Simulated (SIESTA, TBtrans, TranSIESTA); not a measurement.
## Transport through Nb chain with one bond drawn out by 2.0 Å

How does Nb chain with one bond drawn out by 2.0 Å carry current as the voltage rises? The current runs along the third cell vector; the first and last atoms are layers of the leads.

Method: PBEsol, numerical atomic orbitals (SZP), PseudoDojo norm-conserving files converted to PSML; Green functions with half-infinite leads, in the first sound run; inputs show where later runs differ, in SIESTA 5.4.2, TranSIESTA 5.4.2 and TBtrans 5.4.2.

**1. The starting structure**

The cell holds 12 atoms: 12 Nb. Cell: a = 9.000 Å, b = 9.000 Å, c = 30.200 Å, α = 90.0°, β = 90.0°, γ = 90.0°. Regions: left electrode layer, 4 atoms (4 Nb); scattering region, 4 atoms (4 Nb); right electrode layer, 4 atoms (4 Nb). Vacuum lies along a and b. The structure's axis is c.

Structure file:

```xyz
12
Lattice="9.0000 0.0000 0.0000 0.0000 9.0000 0.0000 0.0000 0.0000 30.2000" Properties=species:S:1:pos:R:3
Nb    4.5000    4.5000    1.1750
Nb    4.5000    4.5000    3.5250
Nb    4.5000    4.5000    5.8750
Nb    4.5000    4.5000    8.2250
Nb    4.5000    4.5000   10.5750
Nb    4.5000    4.5000   12.9250
Nb    4.5000    4.5000   17.2750
Nb    4.5000    4.5000   19.6250
Nb    4.5000    4.5000   21.9750
Nb    4.5000    4.5000   24.3250
Nb    4.5000    4.5000   26.6750
Nb    4.5000    4.5000   29.0250
```

**2. One principal layer of the lead**

First the electrode alone: a periodic run of one principal layer, saved for the self-energies. Its Fermi level is the reference for all that follows.

Input file ELEC.fdf:

```
SystemLabel ELEC
NumberOfAtoms 4
NumberOfSpecies 1
%block ChemicalSpeciesLabel
  1 41 Nb
%endblock ChemicalSpeciesLabel
LatticeConstant 1.0 Ang
%block LatticeVectors
  9.000000 0.000000 0.000000
  0.000000 9.000000 0.000000
  0.000000 0.000000 9.400000
%endblock LatticeVectors
AtomicCoordinatesFormat Ang
%block AtomicCoordinatesAndAtomicSpecies
  4.500000 4.500000 1.175000 1
  4.500000 4.500000 3.525000 1
  4.500000 4.500000 5.875000 1
  4.500000 4.500000 8.225000 1
%endblock AtomicCoordinatesAndAtomicSpecies
XC.Functional GGA
XC.Authors PBEsol
PAO.BasisSize SZP
PAO.EnergyShift 0.01 Ry
PAO.SplitNorm 0.15
Mesh.Cutoff 300 Ry
ElectronicTemperature 300 K
Spin non-polarized
MaxSCFIterations 200
SCF.MustConverge true
SCF.DM.Tolerance 0.0001
SCF.H.Tolerance 0.001 eV
SCF.Mixer.Method Pulay
SCF.Mixer.Weight 0.1
SCF.Mixer.History 10
WriteMullikenPop 1
%block kgrid.MonkhorstPack
  1 0 0 0.0
  0 1 0 0.0
  0 0 32 0.0
%endblock kgrid.MonkhorstPack
Diag.ParallelOverK true
TS.HS.Save true
TS.DE.Save true
```

Launch:

```
$ OMP_NUM_THREADS=1 mpirun -n 4 siesta ELEC.fdf > main.lead.out
```

Log:

```text
[set-up: chosen lines alone; mixer, timer, moment and ruler lines and repeats of a warning are left out throughout]
                           *  WELCOME TO SIESTA  *
reinit: Reading from file ELEC.fdf
reinit: System Label: ELEC
Semicore shell(s) with  8 electrons included in the valence for Nb
%block PAO.Basis                 # Define Basis set
# WARNING: This information might be incomplete!
Nb                    5                    # Species label, number of l-shells
 n=4   0   1                         # n, l, Nzeta
   3.051
   1.000
 n=5   0   1                         # n, l, Nzeta
   7.906
   1.000
 n=4   1   1                         # n, l, Nzeta
   3.504
   1.000
 n=5   1   1                         # n, l, Nzeta
   7.906
   1.000
 n=4   2   1                         # n, l, Nzeta
   6.130
   1.000
%endblock PAO.Basis
siesta: System type = chain
initatomlists: Number of atoms, orbitals, and projectors:      4    52    72
redata: Spin configuration                          = none
redata: Mesh Cutoff                                 =   300.0000 Ry
redata: Max. number of SCF Iter                     =      200
Total number of electrons:    52.000000
siesta: k-grid: Number of k-points = 17
Attempting to read DM from file... Failed...
InitMesh: MESH = 96 x 96 x 100 = 921600
InitMesh: Mesh cutoff (required, used) =   300.000   312.785 Ry
[...]
iscf     Eharris(eV)        E_KS(eV)     FreeEng(eV)     dDmax    Ef(eV) dHmax(eV)
   scf:    1    -6738.610109    -6748.804381    -6748.835679  0.538848 -2.003263  5.995877
   scf:    2    -6750.280251    -6749.560638    -6749.589035  0.036841 -2.319010  4.828967
   scf:    3    -6751.788551    -6750.898688    -6750.922314  0.135506 -3.580216  0.450339
   scf:    4    -6750.841518    -6750.894216    -6750.919192  0.053907 -3.947534  0.951969
   scf:    5    -6750.961674    -6750.935153    -6750.960217  0.022689 -3.707981  0.249413
   scf:    6    -6750.921438    -6750.929690    -6750.955385  0.013474 -3.753203  0.412944
   scf:    7    -6750.943287    -6750.938833    -6750.964432  0.013794 -3.605398  0.006801
   scf:    8    -6750.938774    -6750.938804    -6750.964436  0.000256 -3.607761  0.002212
   scf:    9    -6750.938910    -6750.938884    -6750.964332  0.001337 -3.595025  0.041306
   scf:   10    -6750.938647    -6750.938794    -6750.964436  0.001464 -3.606850  0.001198
mix: Pulay -- inversion failed, > SVD [rank/size] 4 / 9
   scf:   11    -6750.938806    -6750.938800    -6750.964436  0.000049 -3.606453  0.000274
SCF Convergence by DM+H criterion
max |DM_out - DM_in|         :     0.0000485464
max |H_out - H_in|      (eV) :     0.0002740208
SCF cycle converged after 11 iterations
[...]
siesta: E_KS(eV) =            -6750.9388
[...]
Max    0.000000    constrained
[...]
siesta: Final energy (eV):
siesta:  Band Struct. =   -1395.344293
siesta:       Kinetic =    1998.758018
siesta:       Hartree =    4775.332026
siesta:         Edftu =       0.000000
siesta:       Eso     =       0.000000
siesta:    Ext. field =       0.000000
siesta:         Exch. =   -1300.718280
siesta:         Corr. =    -102.268424
siesta:     Bulk bias =       0.000000
siesta:   Exch.-corr. =   -1402.986703
siesta:  Ion-electron =  -11884.497439
siesta:       Ion-ion =    -237.544702
siesta:       Ekinion =       0.000000
siesta: D3 dispersion =       0.000000
siesta:         Total =   -6750.938800
siesta:         Fermi =      -3.606453
[...]
WARNING: BASIS_ENTHALPY and BASIS_HARRIS_ENTHALPY files are deprecated. They will be removed in future releases.
[...]
Mulliken Atomic Populations:
Atom #   charge [q] valence [e]  Species
     1     0.000000   13.000000  Nb
     2     0.000000   13.000000  Nb
     3    -0.000000   13.000000  Nb
     4    -0.000000   13.000000  Nb
--------------------
 Total     0.000000
[...]
Job completed
Job completed
```

Run time: 5 s. Hardware: 4 MPI ranks of Arm Neoverse V1, shared host; peak memory 0.77 GiB.

This step gave:

| Item | Value |
| --- | --- |
| free energy | -6750.9644 eV |
| Fermi energy | -3.606 eV |
| orbitals | 52 |
| largest coupling past the next principal layer | 0 eV |

SIESTA lists orbital radii in bohr. The longest on the lead's atoms, 7.91 bohr, is 4.18 Å, so two such orbitals overlap up to 8.37 Å; the nearest atoms of layers two apart are 11.75 Å apart. The projectors of the pseudopotentials let the Hamiltonian reach a little farther than the overlap.

A principal layer may touch only the next one. The stored Hamiltonian has no element past the next layer.

**3. Self-consistent junction, 0 V, case first run**

This step: PBEsol, numerical atomic orbitals (SZP), PseudoDojo norm-conserving files converted to PSML; open system by non-equilibrium Green functions (TranSIESTA 5.4.2).

The scattering region is made self-consistent with the leads attached; the density comes from a contour in the complex plane, and the charge is free to flow in or out.

Input file DEV.fdf:

```
SystemLabel DEV
NumberOfAtoms 12
NumberOfSpecies 1
%block ChemicalSpeciesLabel
  1 41 Nb
%endblock ChemicalSpeciesLabel
LatticeConstant 1.0 Ang
%block LatticeVectors
  9.000000 0.000000 0.000000
  0.000000 9.000000 0.000000
  0.000000 0.000000 30.200000
%endblock LatticeVectors
AtomicCoordinatesFormat Ang
%block AtomicCoordinatesAndAtomicSpecies
  4.500000 4.500000 1.175000 1
  4.500000 4.500000 3.525000 1
  4.500000 4.500000 5.875000 1
  4.500000 4.500000 8.225000 1
  4.500000 4.500000 10.575000 1
  4.500000 4.500000 12.925000 1
  4.500000 4.500000 17.275000 1
  4.500000 4.500000 19.625000 1
  4.500000 4.500000 21.975000 1
  4.500000 4.500000 24.325000 1
  4.500000 4.500000 26.675000 1
  4.500000 4.500000 29.025000 1
%endblock AtomicCoordinatesAndAtomicSpecies
XC.Functional GGA
XC.Authors PBEsol
PAO.BasisSize SZP
PAO.EnergyShift 0.01 Ry
PAO.SplitNorm 0.15
Mesh.Cutoff 300 Ry
ElectronicTemperature 300 K
Spin non-polarized
MaxSCFIterations 200
SCF.MustConverge true
SCF.DM.Tolerance 0.002
SCF.H.Tolerance 0.03 eV
TS.SCF.DM.Tolerance 0.0001
TS.SCF.H.Tolerance 2.205e-04 Ry
SCF.Mixer.Method Pulay
SCF.Mixer.Weight 0.1
SCF.Mixer.History 10
WriteMullikenPop 1
%block kgrid.MonkhorstPack
  1 0 0 0.0
  0 1 0 0.0
  0 0 5 0.0
%endblock kgrid.MonkhorstPack
%block TS.Elecs
  Left
  Right
%endblock TS.Elecs
%block TS.Elec.Left
  HS ELEC.TSHS
  DM-init bulk
  chemical-potential Left
  semi-inf-direction -A3
  electrode-position 1
  bulk true
  Eta 0.0001 eV
  Out-of-core true
  tbt.Out-of-core false
%endblock TS.Elec.Left
%block TS.Elec.Right
  HS ELEC.TSHS
  DM-init bulk
  chemical-potential Right
  semi-inf-direction +A3
  electrode-position end -1
  bulk true
  Eta 0.0001 eV
  Out-of-core true
  tbt.Out-of-core false
%endblock TS.Elec.Right
%block TS.ChemPots
  Left
  Right
%endblock TS.ChemPots
%block TS.ChemPot.Left
  mu V/2
  contour.eq
    begin
      C-Left
      T-Left
    end
%endblock TS.ChemPot.Left
%block TS.Contour.C-Left
  part circle
  from -80.0 eV + V/2 to -10 kT + V/2
  points 40
  method g-legendre
%endblock TS.Contour.C-Left
%block TS.Contour.T-Left
  part tail
  from prev to inf
  points 10
  method g-fermi
%endblock TS.Contour.T-Left
%block TS.ChemPot.Right
  mu -V/2
  contour.eq
    begin
      C-Right
      T-Right
    end
%endblock TS.ChemPot.Right
%block TS.Contour.C-Right
  part circle
  from -80.0 eV - V/2 to -10 kT - V/2
  points 40
  method g-legendre
%endblock TS.Contour.C-Right
%block TS.Contour.T-Right
  part tail
  from prev to inf
  points 10
  method g-fermi
%endblock TS.Contour.T-Right
TS.Elecs.Neglect.Principal true
TS.Contours.Eq.Pole 2.5 eV
%block TS.Contours.nEq
  neq
%endblock TS.Contours.nEq
%block TS.Contour.nEq.neq
  part line
  from -|V|/2 - 5 kT to |V|/2 + 5 kT
  delta 0.02 eV
  method mid-rule
%endblock TS.Contour.nEq.neq
SaveElectrostaticPotential true
DM.UseSaveDM true
SolutionMethod transiesta
TS.Voltage 0 eV
TS.SCF.dQ.Converge false
TS.Contours.nEq.Eta 0.005 eV
```

Launch:

```
$ OMP_NUM_THREADS=1 mpirun -n 4 siesta DEV.fdf > main.scf0.out
```

Log:

```text
[set-up: chosen lines alone; mixer, timer, moment and ruler lines and repeats of a warning are left out throughout]
                           *  WELCOME TO SIESTA  *
reinit: Reading from file DEV.fdf
reinit: System Label: DEV
Semicore shell(s) with  8 electrons included in the valence for Nb
# WARNING: This information might be incomplete!
siesta: System type = chain
initatomlists: Number of atoms, orbitals, and projectors:     12   156   216
redata: Spin configuration                          = none
redata: Mesh Cutoff                                 =   300.0000 Ry
redata: Max. number of SCF Iter                     =      200
Total number of electrons:   156.000000
siesta: k-grid: Number of k-points = 3
ts: Voltage                                         =    0.0000 Volts
ts: Electronic temperature                          =  300.000000 K
ts: Solution method                                 =    BTD
ts:           >> Electrodes <<
ts: >> Left
ts:   Semi-infinite direction for electrode         = negative wrt. E3
ts:   Chemical shift                                =    0.000000 eV
ts:   Electronic temperature                        =  300.000000 K
ts:   Bulk H, S in electrode region                 =    T
ts: >> Right
ts:   Semi-infinite direction for electrode         = positive wrt. E3
ts:   Chemical shift                                =    0.000000 eV
ts:   Electronic temperature                        =  300.000000 K
ts:   Bulk H, S in electrode region                 =    T
ts:            >> Residual contour <<
ts:    Number of poles                              =   16
ts:          >> Equilibrium contour <<
 Left principal cell is perfect!
 Right principal cell is perfect!
Attempting to read DM, EDM from TSDE file... Failed...
Attempting to read DM from file... Failed...
transiesta: Initialization run using siesta
InitMesh: MESH = 96 x 96 x 320 = 2949120
InitMesh: Mesh cutoff (required, used) =   300.000   310.305 Ry
[...]
iscf     Eharris(eV)        E_KS(eV)     FreeEng(eV)     dDmax    Ef(eV) dHmax(eV)
   scf:    1   -20138.083284   -20217.832511   -20217.881799  0.758833 -1.949848 34.487683
   scf:    2   -18560.691795   -19752.226275   -19752.247263  1.396260 -2.981233121.204242
   scf:    3   -19984.519417   -20217.553647   -20217.675611  1.325449 -2.250078 31.171669
   scf:    4   -20219.655866   -20219.146804   -20219.254364  0.061652 -2.310808 32.670777
   scf:    5   -20192.346486   -20232.857313   -20232.973193  0.529848 -2.922189 10.476903
   scf:    6   -20162.006766   -20215.285802   -20215.401955  0.553165 -3.749174 33.546818
   scf:    7   -20235.259657   -20225.730364   -20225.844449  0.065455 -3.740163 28.010032
   scf:    8   -20251.835022   -20250.284149   -20250.393552  0.274776 -3.744529  1.697526
   scf:    9   -20249.757152   -20250.238142   -20250.346329  0.034780 -3.725368  2.653408
   scf:   10   -20236.743128   -20245.443842   -20245.549901  0.127827 -3.622421 13.404236
   scf:   11   -20251.580682   -20249.038560   -20249.141443  0.062229 -3.659776  7.479872
   scf:   12   -20250.754266   -20250.033818   -20250.135403  0.025425 -3.676852  4.822439
   scf:   13   -20250.539330   -20250.597085   -20250.696564  0.045302 -3.710927  0.995586
   scf:   14   -20250.650212   -20250.628443   -20250.727638  0.008957 -3.710868  0.872093
   scf:   15   -20250.585126   -20250.643045   -20250.742930  0.018197 -3.684373  0.753427
   scf:   16   -20250.678102   -20250.663535   -20250.762963  0.005077 -3.685130  0.411114
   scf:   17   -20250.672233   -20250.679586   -20250.778725  0.011790 -3.673955  0.227394
   scf:   18   -20250.679656   -20250.680569   -20250.779675  0.004611 -3.674129  0.134995
   scf:   19   -20250.681045   -20250.681136   -20250.780286  0.003297 -3.675336  0.033208
   scf:   20   -20250.681222   -20250.681193   -20250.780311  0.000440 -3.674675  0.024140
SCF Convergence by DM+H criterion
max |DM_out - DM_in|         :     0.0004397892
max |H_out - H_in|      (eV) :     0.0241404506
SCF cycle converged after 20 iterations
[...]
*  WELCOME TO TRANSIESTA  *
[...]
transiesta: Initializing bulk DM in electrodes.
[...]
transiesta: Charge distribution, target =    156.00000
Total charge                  [Q]  :    155.98022
Device                        [D]  :     51.20096
Left                          [E1] :    51.13080
Left                 / device [C1] :     0.82426
Right                         [E2] :    51.13080
Right                / device [C2] :     0.82421
Other                         [O]  :      0.86920
Excess charge                [dQ]  : -1.97752E-02
ts-q:         D        E1        C1        E2        C2         dQ
ts-q:    51.177    51.131     0.946    51.131     0.943  0.197E+00
[...]
iscf     Eharris(eV)        E_KS(eV)     FreeEng(eV)     dDmax    Ef(eV) dHmax(eV)
ts-scf:    1   -25920.069338   -25913.223794   -25913.223794  0.074188 -3.674675  1.220619
ts-q:    50.290    51.131     0.835    51.131     0.845 -0.898E+00
[... further lines left out ...]
ts-q:    51.100    51.131     0.897    51.131     0.896  0.235E-01
ts-scf:    5   -25909.998963   -25909.995678   -25909.995678  0.029762 -3.674675  0.121674
ts-q:    51.080    51.131     0.884    51.131     0.885 -0.206E-01
ts-scf:    6   -25908.502720   -25909.257585   -25909.257585  0.013758 -3.674675  0.300431
ts-q:    51.098    51.131     0.895    51.131     0.890  0.133E-01
ts-scf:    7   -25910.899346   -25910.081945   -25910.081945  0.013659 -3.674675  0.429469
ts-q:    51.110    51.131     0.895    51.131     0.895  0.314E-01
ts-scf:    8   -25910.904458   -25910.497070   -25910.497070  0.012882 -3.674675  0.086495
ts-q:    51.096    51.131     0.869    51.131     0.873 -0.311E-01
ts-scf:    9   -25907.279882   -25908.902651   -25908.902651  0.010160 -3.674675  0.411295
ts-q:    51.101    51.131     0.887    51.131     0.888  0.756E-02
ts-scf:   10   -25910.998309   -25909.949728   -25909.949728  0.007889 -3.674675  0.100736
ts-q:    51.095    51.131     0.882    51.131     0.883 -0.994E-02
ts-scf:   11   -25909.145814   -25909.550076   -25909.550076  0.003301 -3.674675  0.206168
ts-q:    51.106    51.131     0.894    51.131     0.894  0.252E-01
ts-scf:   12   -25911.031598   -25910.289173   -25910.289173  0.005795 -3.674675  0.027246
ts-q:    51.104    51.131     0.893    51.131     0.893  0.206E-01
ts-scf:   13   -25910.140814   -25910.215427   -25910.215427  0.000794 -3.674675  0.001189
ts-q:    51.105    51.131     0.893    51.131     0.893  0.219E-01
ts-scf:   14   -25910.271049   -25910.243129   -25910.243129  0.000306 -3.674675  0.008271
ts-q:    51.104    51.131     0.893    51.131     0.893  0.206E-01
ts-scf:   15   -25910.195936   -25910.219654   -25910.219654  0.000287 -3.674675  0.000917
ts-q:    51.104    51.131     0.893    51.131     0.893  0.206E-01
ts-scf:   16   -25910.223006   -25910.221327   -25910.221327  0.000017 -3.674675  0.000602
SCF Convergence by DM+H criterion
max |DM_out - DM_in|         :     0.0000172650
max |H_out - H_in|      (eV) :     0.0006022871
     Q(TS) - Q(dev)          :     0.0206003530
SCF cycle converged after 16 iterations
[...]
siesta: E_KS(eV) =           -20254.1061
[...]
Max    2.293285    constrained
[...]
Max    2.293285    constrained
[...]
transiesta: Charge distribution, target =    156.00000
Total charge                  [Q]  :    156.02060
Device                        [D]  :     51.10411
Left                          [E1] :    51.13080
Left                 / device [C1] :     0.89284
Right                         [E2] :    51.13080
Right                / device [C2] :     0.89285
Other                         [O]  :      0.86920
Excess charge                [dQ]  :  2.06004E-02
[...]
siesta: Final energy (eV):
siesta:  Band Struct. =   -4204.790064
siesta:       Kinetic =    5981.080095
siesta:       Hartree =   14233.173308
siesta:         Edftu =       0.000000
siesta:       Eso     =       0.000000
siesta:    Ext. field =       0.000000
siesta:         Exch. =   -3897.827245
siesta:         Corr. =    -305.972281
siesta:     Bulk bias =       0.000000
siesta:   Exch.-corr. =   -4203.799526
siesta:  Ion-electron =  -35478.136093
siesta:       Ion-ion =    -786.423884
siesta:       Ekinion =       0.000000
siesta: D3 dispersion =       0.000000
siesta:         Total =  -20254.106100
ts:         E-dN  =       0.000000
ts:     Band Stru =   -1402.695294
ts:       Kinetic =    1994.275953
ts:      Ion-elec =  -37147.447178
ts:         Total =  -25910.221327
siesta:         Fermi =      -3.674675
siesta: Atomic forces (eV/Ang):
siesta:      1    0.000000   -0.000000    0.004900
siesta:      2    0.000000   -0.000000    0.012963
siesta:      3   -0.000000    0.000000    0.218330
siesta:      4   -0.000000   -0.000000    0.102893
siesta:      5    0.000000   -0.000000    2.293285
siesta:      6    0.000000    0.000000   -2.243217
siesta:      7   -0.000000    0.000000    2.243182
siesta:      8   -0.000000   -0.000000   -2.293246
siesta:      9    0.000000    0.000000   -0.102903
siesta:     10    0.000000    0.000000   -0.218337
siesta:     11    0.000000    0.000000   -0.012956
siesta:     12   -0.000000   -0.000000   -0.004893
siesta: ----------------------------------------
siesta:    Tot    0.000000   -0.000000    0.000000
[...]
WARNING: BASIS_ENTHALPY and BASIS_HARRIS_ENTHALPY files are deprecated. They will be removed in future releases.
[...]
Mulliken Atomic Populations:
Atom #   charge [q] valence [e]  Species
     1     0.000000   13.000000  Nb
     2    -0.000007   13.000007  Nb
     3    -0.008619   13.008619  Nb
     4    -0.003195   13.003195  Nb
     5    -0.084885   13.084885  Nb
     6     0.086410   12.913590  Nb
     7     0.086413   12.913587  Nb
     8    -0.084894   13.084894  Nb
     9    -0.003198   13.003198  Nb
    10    -0.008619   13.008619  Nb
    11    -0.000007   13.000007  Nb
    12    -0.000000   13.000000  Nb
--------------------
 Total    -0.020600
[...]
dhscf: Vacuum level (max, mean) =   -0.035580   -0.090598 eV
[...]
Job completed
Job completed
```

The job ended after 34 s (4 MPI ranks; peak memory 1.1 GiB).

Numbers from this step:

```yaml
orbitals: 156
excess_charge_of_the_open_region: 0.0206 e
```

The open region is not held to a fixed charge; it ends 0.021 electron over neutrality, which is small. The largest force on an atom between the electrode layers and over 3 Å from them is 2.2 eV/Å, so this geometry lies well off its minimum at this level.

(Part 1 of 5 ends here.)

[Logs are printed without paths, hosts, clocks, repeated set-up lines and the standing remarks that a program may print on its own settings, such as how far it seeks lower states.]

[Hosts, paths, dates, database ids (printed as entryN), source tags and the programs' standing remarks are cut or masked in the printed files.]

[The hand estimate by Mott's formula is printed only where it lies within 25 % of the full integral.]
